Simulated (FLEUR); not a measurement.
# Magnetic state of Os/1 ML Co on Os(0001), fcc site, 2 substrate layers from several starts, part 2 of 2

Aim: find out whether Os/1 ML Co on Os(0001), fcc site, 2 substrate layers carries moments, and which collinear order costs least.

FLEUR MaX-R8.1; PBE; all-electron FLAPW film, Dirac cores, scalar-relativistic bands.

So far, largest spin moment in the muffin-tin sphere (μB): step 2 (order 1, typed as ferro +) 1.37; step 3 (start 2: antiferro q=(0,1/2,0) +-) 0.892.

### 7. Spin–orbit coupling, moments along z

Spin–orbit coupling ties the spins to the lattice and lets orbital moments form.

A new self-consistent run of the start ferro +, with the moments along z.

The input, inp.xml:

```
<?xml version="1.0" encoding="UTF-8" standalone="no"?>
<fleurInput fleurInputVersion="0.39">
   <comment>
      CoOs3
   </comment>
   <calculationSetup>
      <cutoffs Kmax="3.6" Gmax="10.8" GmaxXC="10.8" numbands="139"/>
      <scfLoop itmax="120" minDistance="0.00002" maxIterBroyd="25" imix="Anderson" alpha="0.03" precondParam="0.0" spinf="2.0" sdNocoIR="T"/>
      <coreElectrons ctail="T" frcor="F" kcrel="0" coretail_lmax="0"/>
      <xcFunctional name="pbe" relativisticCorrections="F"/>
      <magnetism jspins="2"/>
      <soc l_soc="T" theta="0.0" phi="0.0" spav="F"/>
      <expertModes spex="0" secvar="F"/>
      <geometryOptimization l_f="F" forcealpha="1.0" forcemix="BFGS" epsdisp="0.00001" epsforce="0.00001"/>
      <ldaU l_linMix="F" mixParam="0.05" spinf="1.0"/>
   </calculationSetup>
   <cell>
      <bzIntegration valenceElectrons="59.0" mode="hist" fermiSmearingEnergy="0.00183747">
         <kPointListSelection listName="default-1"/>
         <xi:include xmlns:xi="http://www.w3.org/2001/XInclude" href="kpts.xml"> </xi:include>
      </bzIntegration>
      <xi:include xmlns:xi="http://www.w3.org/2001/XInclude" href="sym.xml"> </xi:include>
      <filmLattice scale="1.0" dVac="17.47" dTilda="19.97">
         <bravaisMatrixFilm>
            <row-1>    5.1667001356448914     0.0000000143052268</row-1>
            <row-2>   -2.5833500802096001     4.4744935640505812</row-2>
         </bravaisMatrixFilm>
         <vacuumEnergyParameters vacuum="1" spinUp="-.25" spinDown="-.25"/>
         <vacuumEnergyParameters vacuum="2" spinUp="-.25" spinDown="-.25"/>
      </filmLattice>
   </cell>
   <atomSpecies>
      <species name="Osmium (Os)" element="Os" atomicNumber="76">
         <mtSphere radius="2.35" gridPoints="777" logIncrement="0.017"/>
         <atomicCutoffs lmax="10" lnonsphr="8"/>
         <electronConfig flipSpins="F">
            <coreConfig>(1s1/2) (2s1/2) (2p1/2) (2p3/2) (3s1/2) (3p1/2) (3p3/2) (4s1/2) (3d3/2) (3d5/2) (4p1/2) (4p3/2) (5s1/2) (4d3/2) (4d5/2) (4f5/2) (4f7/2)</coreConfig>
            <valenceConfig>(5p1/2) (5p3/2) (6s1/2) (5d3/2) (5d5/2)</valenceConfig>
            <stateOccupation state="(5d3/2)" spinUp="1.200000" spinDown="1.200000"/>
            <stateOccupation state="(5d5/2)" spinUp="1.800000" spinDown="1.800000"/>
         </electronConfig>
         <energyParameters s="6" p="6" d="5" f="5"/>
         <lo type="SCLO" l="1" n="5" eDeriv="0"/>
      </species>
      <species name="Cobalt (Co2.000" element="Co" atomicNumber="27">
         <mtSphere radius="2.35" gridPoints="777" logIncrement="0.016"/>
         <atomicCutoffs lmax="10" lnonsphr="8"/>
         <electronConfig flipSpins="F">
            <coreConfig>(1s1/2) (2s1/2) (2p1/2) (2p3/2)</coreConfig>
            <valenceConfig>(3s1/2) (3p1/2) (3p3/2) (4s1/2) (3d3/2) (3d5/2)</valenceConfig>
            <stateOccupation state="(3d3/2)" spinUp="1.5" spinDown="1.3"/>
            <stateOccupation state="(3d5/2)" spinUp="3.0" spinDown="1.2"/>
         </electronConfig>
         <energyParameters s="4" p="4" d="3" f="4"/>
         <lo type="SCLO" l="0" n="3" eDeriv="0"/>
         <lo type="SCLO" l="1" n="3" eDeriv="0"/>
      </species>
   </atomSpecies>
   <atomGroups>
      <atomGroup species="Osmium (Os)">
         <filmPos label="                   1">.0000000000 .0000000000 -5.9853690091</filmPos>
         <force calculate="T" relaxXYZ="TTT"/>
      </atomGroup>
      <atomGroup species="Osmium (Os)">
         <filmPos label="                   2">-1.000/3.000 1.000/3.000 -1.9038207639</filmPos>
         <force calculate="T" relaxXYZ="TTT"/>
      </atomGroup>
      <atomGroup species="Cobalt (Co2.000">
         <filmPos label="                   3">1.000/3.000 -1.000/3.000 2.0407741226</filmPos>
         <force calculate="T" relaxXYZ="TTT"/>
      </atomGroup>
      <atomGroup species="Osmium (Os)">
         <filmPos label="                   4">.0000000000 .0000000000 5.9853690091</filmPos>
         <force calculate="T" relaxXYZ="TTT"/>
      </atomGroup>
   </atomGroups>
   <output dos="F" band="F" slice="F">
      <bandDOS minEnergy="-.5*Htr" maxEnergy="0.5*Htr" sigma="0.015" storeEVData="T"/>
      <plotting iplot="0" polar="F">
         <plot TwoD="T" vec1="  1.0  0.0  0.0" vec2="  0.0  1.0  0.0" vec3="  0.0  0.0  1.0" zero="  0.0  0.0 -0.5" file="plot"/>
      </plotting>
      <moessbauerParams electricFieldGradient="F" isomerShift="F" coreHyperfine="F" valenceHyperfine="F"/>
   </output>
</fleurInput>
```

The input, crystal.txt:

```
CoOs3
&input film=T cartesian=F /
2.73409996739  0.00000000757  0.00000000000
-1.36704999025  2.36780002446  0.00000000000
0.00000000000  0.00000000000  1.00000000000
1.8897261246
1.0 1.0 1.0

4
76 0.00000000000  0.00000000000  -5.98536900914
76 0.66666666667  0.33333333333  -1.90382076392
27 0.33333333333  0.66666666667  2.04077412261 : 2.000
76 0.00000000000  0.00000000000  5.98536900914

&soc 0.0000000 0.0000000 /
&kpt div1=12 div2=12 div3=1 gamma=T /
```

The run is started by

```console
> OMP_NUM_THREADS=1 inpgen -f crystal.txt > inpgen.log  # inp.xml is then edited as shown
> OMP_NUM_THREADS=1 mpirun -n 4 fleur_MPI > fleur.log
```

Wall time 11 min (4 MPI ranks of Intel Xeon Platinum 8259CL at 2.50GHz (Skylake/Cascade Lake), shared host); peak memory 0.82 GiB.

Spin moment in the muffin-tin sphere by atom:

| atom | spin moment in the muffin-tin sphere (μB) |
| --- | --- |
| Os1 | -0.08 |
| Os2 | -0.04 |
| Co3 | 1.36 |
| Os4 | 0.11 |

This step gave:

```
free energy                                                       : -1448718.5171 eV
program's band gap on this mesh (in a metal only a level spacing) : 0.01026 eV
magnetization                                                     : 1.305 μB
final state                                                       : ferromagnetic, with opposed induced moments
orbital moment along the spin                                     : 0.1047 μB
```

Orbital moment in the sphere, along the spin axis by atom:

| atom | orbital moment in the sphere, along the spin axis (μB) |
| --- | --- |
| Os1 | -0.015 |
| Os2 | -0.022 |
| Co3 | 0.105 |
| Os4 | 0.019 |

### 8. Summary of results

```yaml
lowest_state_found: ferromagnetic (typed ferro +)
largest_site_spin_moment: 1.37 μB
next_finished_state: antiferromagnetic, 60.1 meV a seeded atom higher
energy_gained_by_spin_polarisation: 74.5 meV a seeded atom
orbital_moment_on_the_atom_of_largest_spin_along_its_spin_spin_orbit_run: 0.105 μB
```

In words: The lowest state found is ferromagnetic, reached from the start ferro +, with moments up to 1.37 μB. The next finished state costs 60 meV a seeded atom. The orbital moment is parallel to the spin, as Hund's third rule has it for a shell over half filled. Only 3 starts were tried; other patterns of signs, canted and longer-period orders were not. A substrate of 2 unrelaxed layers is a model; thickness and relaxation can move these numbers.

[Logs and program files are shortened in this print: banners, set-up blocks, solver, clock and traceback lines can be left out without a mark of their own.]

[Logs are printed without paths, hosts, clocks, repeated set-up lines and the standing remarks that a program may print on its own settings, such as how far it seeks lower states.]

[Hosts, paths, dates, database ids (printed as entryN), source tags and the programs' standing remarks are cut or masked in the printed files.]

[Where a cell is said to come from a database of computed structures, the database is the Materials Project.]
